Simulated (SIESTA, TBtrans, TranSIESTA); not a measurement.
# 3 layers of Pt in Ir(111), on the host's in-plane sites (relaxed at zero bias, lead layers held): electron transport, part 2 of 5

Wanted: T(E) and the current-voltage curve of 3 layers of Pt in Ir(111), on the host's in-plane sites (relaxed at zero bias, lead layers held). The current runs along the third cell vector; the first and last atoms are layers of the leads.

SIESTA 5.4.2, TranSIESTA 5.4.2 and TBtrans 5.4.2; LDA, numerical atomic orbitals (DZP), PseudoDojo norm-conserving files converted to PSML; Green functions with half-infinite leads (the session's first sound run).

So far. Step 2 (Relaxing the channel): The path lists 3 of the run's 4 geometries; the energy of the last one is missing from the table. From the first geometry to the last the energy changes by -0.0135 eV. Step 3 (One principal layer of the lead): SIESTA lists orbital radii in bohr. The longest on the lead's atoms, 5.78 bohr, is 3.06 Å, so two such orbitals overlap up to 6.12 Å; the nearest atoms of layers two apart are 9.08 Å apart.

## (4) The junction at zero bias, case first run

This step: LDA, numerical atomic orbitals (DZP), PseudoDojo norm-conserving files converted to PSML; open system by non-equilibrium Green functions (TranSIESTA 5.4.2).

System of this step: 3 layers of Pt in Ir(111), on the host's in-plane sites as built, then relaxed. The cell holds 15 atoms: 12 Ir and 3 Pt. Its edges and angles: a = 2.737 Å, b = 2.737 Å, c = 34.048 Å, α = 90.0°, β = 90.0°, γ = 60.0°. Regions: left electrode layer, 3 atoms (3 Ir); scattering region, 9 atoms (6 Ir and 3 Pt); right electrode layer, 3 atoms (3 Ir). The structure's axis is c.

Now the junction itself. A periodic cycle gives a start, then the density is found from Green functions with open boundaries, summed on a complex contour that starts below the deepest valence shell.

DEV.fdf

```
SystemLabel DEV
NumberOfAtoms 15
NumberOfSpecies 2
%block ChemicalSpeciesLabel
  1 77 Ir
  2 78 Pt
%endblock ChemicalSpeciesLabel
LatticeConstant 1.0 Ang
%block LatticeVectors
  2.736503 0.000000 0.000000
  1.368252 2.369881 0.000000
  0.000000 0.000000 34.048341
%endblock LatticeVectors
AtomicCoordinatesFormat Ang
%block AtomicCoordinatesAndAtomicSpecies
  0.000000 0.000000 1.117173 1
  1.368252 0.789960 3.351518 1
  2.736503 1.579921 5.585864 1
  0.000000 0.000000 7.833848 1
  1.368252 0.789960 10.078796 1
  2.736503 1.579921 12.292516 1
  -0.000000 0.000000 14.608639 2
  1.368252 0.789960 17.024168 2
  2.736503 1.579921 19.439702 2
  0.000000 -0.000000 21.755824 1
  1.368252 0.789960 23.969544 1
  2.736503 1.579921 26.214493 1
  0.000000 0.000000 28.462477 1
  1.368252 0.789960 30.696822 1
  2.736503 1.579921 32.931168 1
%endblock AtomicCoordinatesAndAtomicSpecies
XC.Functional LDA
XC.Authors PW92
PAO.BasisSize DZP
PAO.EnergyShift 0.01 Ry
PAO.SplitNorm 0.15
Mesh.Cutoff 300 Ry
ElectronicTemperature 300 K
Spin non-polarized
MaxSCFIterations 200
SCF.MustConverge true
SCF.DM.Tolerance 0.002
SCF.H.Tolerance 0.03 eV
TS.SCF.DM.Tolerance 0.0001
TS.SCF.H.Tolerance 2.205e-04 Ry
SCF.Mixer.Method Pulay
SCF.Mixer.Weight 0.05
SCF.Mixer.History 10
WriteMullikenPop 1
%block kgrid.MonkhorstPack
  10 0 0 0.0
  0 10 0 0.0
  0 0 2 0.0
%endblock kgrid.MonkhorstPack
%block TS.Elecs
  Left
  Right
%endblock TS.Elecs
%block TS.Elec.Left
  HS ELEC.TSHS
  DM-init bulk
  chemical-potential Left
  semi-inf-direction -A3
  electrode-position 1
  bulk true
  Eta 0.0001 eV
  Out-of-core true
  tbt.Out-of-core false
%endblock TS.Elec.Left
%block TS.Elec.Right
  HS ELEC.TSHS
  DM-init bulk
  chemical-potential Right
  semi-inf-direction +A3
  electrode-position end -1
  bulk true
  Eta 0.0001 eV
  Out-of-core true
  tbt.Out-of-core false
%endblock TS.Elec.Right
%block TS.ChemPots
  Left
  Right
%endblock TS.ChemPots
%block TS.ChemPot.Left
  mu V/2
  contour.eq
    begin
      C-Left
      T-Left
    end
%endblock TS.ChemPot.Left
%block TS.Contour.C-Left
  part circle
  from -120.0 eV + V/2 to -10 kT + V/2
  points 40
  method g-legendre
%endblock TS.Contour.C-Left
%block TS.Contour.T-Left
  part tail
  from prev to inf
  points 10
  method g-fermi
%endblock TS.Contour.T-Left
%block TS.ChemPot.Right
  mu -V/2
  contour.eq
    begin
      C-Right
      T-Right
    end
%endblock TS.ChemPot.Right
%block TS.Contour.C-Right
  part circle
  from -120.0 eV - V/2 to -10 kT - V/2
  points 40
  method g-legendre
%endblock TS.Contour.C-Right
%block TS.Contour.T-Right
  part tail
  from prev to inf
  points 10
  method g-fermi
%endblock TS.Contour.T-Right
TS.Elecs.Neglect.Principal true
TS.Contours.Eq.Pole 2.5 eV
%block TS.Contours.nEq
  neq
%endblock TS.Contours.nEq
%block TS.Contour.nEq.neq
  part line
  from -|V|/2 - 5 kT to |V|/2 + 5 kT
  delta 0.02 eV
  method mid-rule
%endblock TS.Contour.nEq.neq
Diag.ParallelOverK true
SaveElectrostaticPotential true
DM.UseSaveDM true
SolutionMethod transiesta
TS.Voltage 0 eV
TS.SCF.dQ.Converge false
TS.Contours.nEq.Eta 0.005 eV
```

The run is started by

```bash
> OMP_NUM_THREADS=1 mpirun -n 4 siesta DEV.fdf > main.scf0.out
```

What it wrote:

```text
[set-up: chosen lines alone; mixer, timer, moment and ruler lines and repeats of a warning are left out throughout]
                           *  WELCOME TO SIESTA  *
reinit: Reading from file DEV.fdf
reinit: System Label: DEV
Semicore shell(s) with  8 electrons included in the valence for Ir
Semicore shell(s) with  8 electrons included in the valence for Pt
# WARNING: This information might be incomplete!
siesta: System type = bulk
initatomlists: Number of atoms, orbitals, and projectors:     15   285   480
redata: Spin configuration                          = none
redata: Mesh Cutoff                                 =   300.0000 Ry
redata: Max. number of SCF Iter                     =      200
Total number of electrons:   258.000000
siesta: k-grid: Number of k-points = 116
Electrode: Left has very few k-points in the semi-infinite direction, at least 20 is recommended.
ts: Voltage                                         =    0.0000 Volts
ts: Electronic temperature                          =  300.000000 K
ts: Solution method                                 =    BTD
ts:           >> Electrodes <<
ts: >> Left
ts:   Semi-infinite direction for electrode         = negative wrt. E3
ts:   Chemical shift                                =    0.000000 eV
ts:   Electronic temperature                        =  300.000000 K
ts:   Bulk H, S in electrode region                 =    T
ts: >> Right
ts:   Semi-infinite direction for electrode         = positive wrt. E3
ts:   Chemical shift                                =    0.000000 eV
ts:   Electronic temperature                        =  300.000000 K
ts:   Bulk H, S in electrode region                 =    T
ts:            >> Residual contour <<
ts:    Number of poles                              =   16
ts:          >> Equilibrium contour <<
 Left principal cell is perfect!
 Right principal cell is perfect!
Attempting to read DM, EDM from TSDE file... Failed...
Attempting to read DM from file... Failed...
transiesta: Initialization run using siesta
InitMesh: MESH = 30 x 30 x 360 = 324000
InitMesh: Mesh cutoff (required, used) =   300.000   308.969 Ry
[...]
iscf     Eharris(eV)        E_KS(eV)     FreeEng(eV)     dDmax    Ef(eV) dHmax(eV)
   scf:    1   -47710.745859   -47983.394839   -47983.418134  1.945750  0.872178242.065674
   scf:    2    32034.149559   -22755.620343   -22755.641384  3.545056  6.728365**********
   scf:    3   -53190.042654   -47775.403537   -47775.439154  3.621755  1.003418377.428310
   scf:    4   -48129.474891   -48160.178098   -48160.203677  0.378744  0.795220 22.739988
   scf:    5   -48163.062677   -48161.794491   -48161.820883  0.024326  0.717173 26.032677
   scf:    6   -48035.662713   -48135.384635   -48135.417077  0.703688 -2.484971136.149808
   scf:    7   -48165.081373   -48186.716777   -48186.752969  0.106899 -2.066084 28.133316
   scf:    8   -48173.857694   -48181.485110   -48181.522268  0.021876 -2.031155 53.317306
   scf:    9   -48179.132116   -48180.754118   -48180.790962  0.074334 -2.259895 55.778698
   scf:   10   -48171.229407   -48186.532240   -48186.564789  0.071747 -2.585673 32.525345
   scf:   11   -48185.283499   -48185.933710   -48185.966307  0.005035 -2.609357 35.557482
   scf:   12   -48187.868549   -48189.237296   -48189.272281  0.029200 -2.493931  6.928105
   scf:   13   -48189.367736   -48189.310874   -48189.345745  0.007421 -2.500570  4.575693
   scf:   14   -48189.377745   -48189.348516   -48189.383225  0.006437 -2.506921  2.810331
   scf:   15   -48189.382831   -48189.367720   -48189.402454  0.007701 -2.519148  1.754799
   scf:   16   -48189.383719   -48189.379980   -48189.414686  0.012150 -2.532757  0.151709
   scf:   17   -48189.379357   -48189.379964   -48189.414790  0.002224 -2.540247  0.449035
   scf:   18   -48189.380253   -48189.380648   -48189.415442  0.001091 -2.544022  0.241668
   scf:   19   -48189.380769   -48189.380725   -48189.415531  0.000340 -2.545263  0.207980
   scf:   20   -48189.381239   -48189.380997   -48189.415840  0.001098 -2.550219  0.187126
   scf:   21   -48189.381417   -48189.381215   -48189.416075  0.000939 -2.550725  0.171590
   scf:   22   -48189.381639   -48189.381440   -48189.416330  0.000833 -2.552268  0.112606
   scf:   23   -48189.381790   -48189.381627   -48189.416544  0.000978 -2.552704  0.100202
   scf:   24   -48189.381785   -48189.381737   -48189.416678  0.000830 -2.550336  0.025737
SCF Convergence by DM+H criterion
max |DM_out - DM_in|         :     0.0008295746
max |H_out - H_in|      (eV) :     0.0257367013
SCF cycle converged after 24 iterations
[...]
*  WELCOME TO TRANSIESTA  *
[...]
transiesta: Initializing bulk DM in electrodes.
[...]
transiesta: Charge distribution, target =    258.00000
Total charge                  [Q]  :    257.99305
Device                        [D]  :    155.42969
Left                          [E1] :    50.42541
Left                 / device [C1] :     0.56897
Right                         [E2] :    50.42541
Right                / device [C2] :     0.56897
Other                         [O]  :      0.57459
Excess charge                [dQ]  : -6.95144E-03
[... further lines left out ...]
ts-q:   155.448    50.425     0.559    50.425     0.559 -0.853E-02
ts-scf:    7   -54374.407922   -54374.400700   -54374.400700  0.003908 -2.550336  0.150843
ts-q:   155.443    50.425     0.564    50.425     0.563 -0.506E-02
ts-scf:    8   -54374.623276   -54374.510283   -54374.510283  0.003109 -2.550336  0.235775
ts-q:   155.442    50.425     0.564    50.425     0.564 -0.424E-02
ts-scf:    9   -54374.532315   -54374.520892   -54374.520892  0.000726 -2.550336  0.194915
ts-q:   155.442    50.425     0.566    50.425     0.566 -0.825E-03
ts-scf:   10   -54374.574931   -54374.545889   -54374.545889  0.001421 -2.550336  0.212671
ts-q:   155.442    50.425     0.560    50.425     0.560 -0.132E-01
ts-scf:   11   -54373.838834   -54374.200273   -54374.200273  0.003162 -2.550336  0.116557
ts-q:   155.443    50.425     0.563    50.425     0.563 -0.507E-02
ts-scf:   12   -54374.364726   -54374.278098   -54374.278098  0.002235 -2.550336  0.081947
ts-q:   155.443    50.425     0.563    50.425     0.563 -0.649E-02
ts-scf:   13   -54374.182896   -54374.231335   -54374.231335  0.000526 -2.550336  0.009543
ts-q:   155.443    50.425     0.563    50.425     0.563 -0.653E-02
ts-scf:   14   -54374.220061   -54374.225723   -54374.225723  0.000057 -2.550336  0.007732
ts-q:   155.443    50.425     0.563    50.425     0.563 -0.659E-02
ts-scf:   15   -54374.209789   -54374.217792   -54374.217792  0.000092 -2.550336  0.005242
ts-q:   155.442    50.425     0.563    50.425     0.563 -0.656E-02
ts-scf:   16   -54374.180223   -54374.198990   -54374.198990  0.000312 -2.550336  0.003150
ts-q:   155.442    50.425     0.563    50.425     0.563 -0.657E-02
ts-scf:   17   -54374.202981   -54374.200990   -54374.200990  0.000052 -2.550336  0.006838
ts-q:   155.442    50.425     0.563    50.425     0.563 -0.649E-02
ts-scf:   18   -54374.200914   -54374.200909   -54374.200909  0.000084 -2.550336  0.001767
SCF Convergence by DM+H criterion
max |DM_out - DM_in|         :     0.0000844770
max |H_out - H_in|      (eV) :     0.0017672892
     Q(TS) - Q(dev)          :    -0.0064939369
SCF cycle converged after 18 iterations
[...]
siesta: E_KS(eV) =           -48189.5976
[...]
Max    0.929045    constrained
[...]
Max    0.929045    constrained
[...]
transiesta: Charge distribution, target =    258.00000
Total charge                  [Q]  :    257.99351
Device                        [D]  :    155.44230
Left                          [E1] :    50.42541
Left                 / device [C1] :     0.56290
Right                         [E2] :    50.42541
Right                / device [C2] :     0.56290
Other                         [O]  :      0.57459
Excess charge                [dQ]  : -6.49394E-03
[...]
siesta: Final energy (eV):
siesta:  Band Struct. =   -8562.621275
siesta:       Kinetic =   13516.143391
siesta:       Hartree =    6190.211812
siesta:         Edftu =       0.000000
siesta:       Eso     =       0.000000
siesta:    Ext. field =       0.000000
siesta:         Exch. =   -8145.287891
siesta:         Corr. =    -731.351643
siesta:     Bulk bias =       0.000000
siesta:   Exch.-corr. =   -8876.639534
siesta:  Ion-electron =  -27995.377535
siesta:       Ion-ion =  -31023.935708
siesta:       Ekinion =       0.000000
siesta: D3 dispersion =       0.000000
siesta:         Total =  -48189.597574
ts:         E-dN  =       0.000000
ts:     Band Stru =   -5171.718901
ts:       Kinetic =    8287.783450
ts:      Ion-elec =  -28951.620929
ts:         Total =  -54374.200909
siesta:         Fermi =      -2.550336
siesta: Atomic forces (eV/Ang):
siesta:      1   -0.000000    0.000000    0.008699
siesta:      2   -0.000001    0.000001    0.071129
siesta:      3    0.000001   -0.000001   -0.774081
siesta:      4   -0.000000    0.000000    0.929039
siesta:      5   -0.000001    0.000001    0.074833
siesta:      6    0.000000   -0.000001    0.041072
siesta:      7   -0.000000    0.000000    0.036733
siesta:      8   -0.000000    0.000000    0.000027
siesta:      9   -0.000000   -0.000000   -0.036766
siesta:     10    0.000001   -0.000001   -0.041070
siesta:     11   -0.000001    0.000001   -0.074826
siesta:     12    0.000001   -0.000001   -0.929045
siesta:     13   -0.000000    0.000000    0.774065
siesta:     14   -0.000001    0.000000   -0.071113
siesta:     15    0.000001   -0.000001   -0.008708
siesta: ----------------------------------------
siesta:    Tot   -0.000000   -0.000001   -0.000012
[...]
WARNING: BASIS_ENTHALPY and BASIS_HARRIS_ENTHALPY files are deprecated. They will be removed in future releases.
[...]
Mulliken Atomic Populations:
Atom #   charge [q] valence [e]  Species
     1    -0.000000   17.000000  Ir
     2    -0.000165   17.000165  Ir
     3     0.006012   16.993988  Ir
     4    -0.006609   17.006609  Ir
     5     0.004553   16.995447  Ir
     6     0.104841   16.895159  Ir
     7    -0.100111   18.100111  Pt
     8    -0.010546   18.010546  Pt
     9    -0.100112   18.100112  Pt
    10     0.104840   16.895160  Ir
    11     0.004553   16.995447  Ir
    12    -0.006608   17.006608  Ir
    13     0.006011   16.993989  Ir
    14    -0.000165   17.000165  Ir
    15     0.000000   17.000000  Ir
--------------------
 Total     0.006494
[...]
Job completed
Job completed
```

Wall time 3 min (4 MPI ranks of Arm Neoverse V1, shared host); peak memory 0.98 GiB.

Numbers from this step:

* orbitals: 285
* excess charge of the open region: -0.00649 e

The open region is not held to a fixed charge; it ends 0.0065 electron under neutrality, which is small.

(Continued in part 3 of 5.)

[Logs are printed without paths, hosts, clocks, repeated set-up lines and the standing remarks that a program may print on its own settings, such as how far it seeks lower states.]

[Hosts, paths, dates, database ids (printed as entryN), source tags and the programs' standing remarks are cut or masked in the printed files.]

[The hand estimate by Mott's formula is printed only where it lies within 25 % of the full integral.]
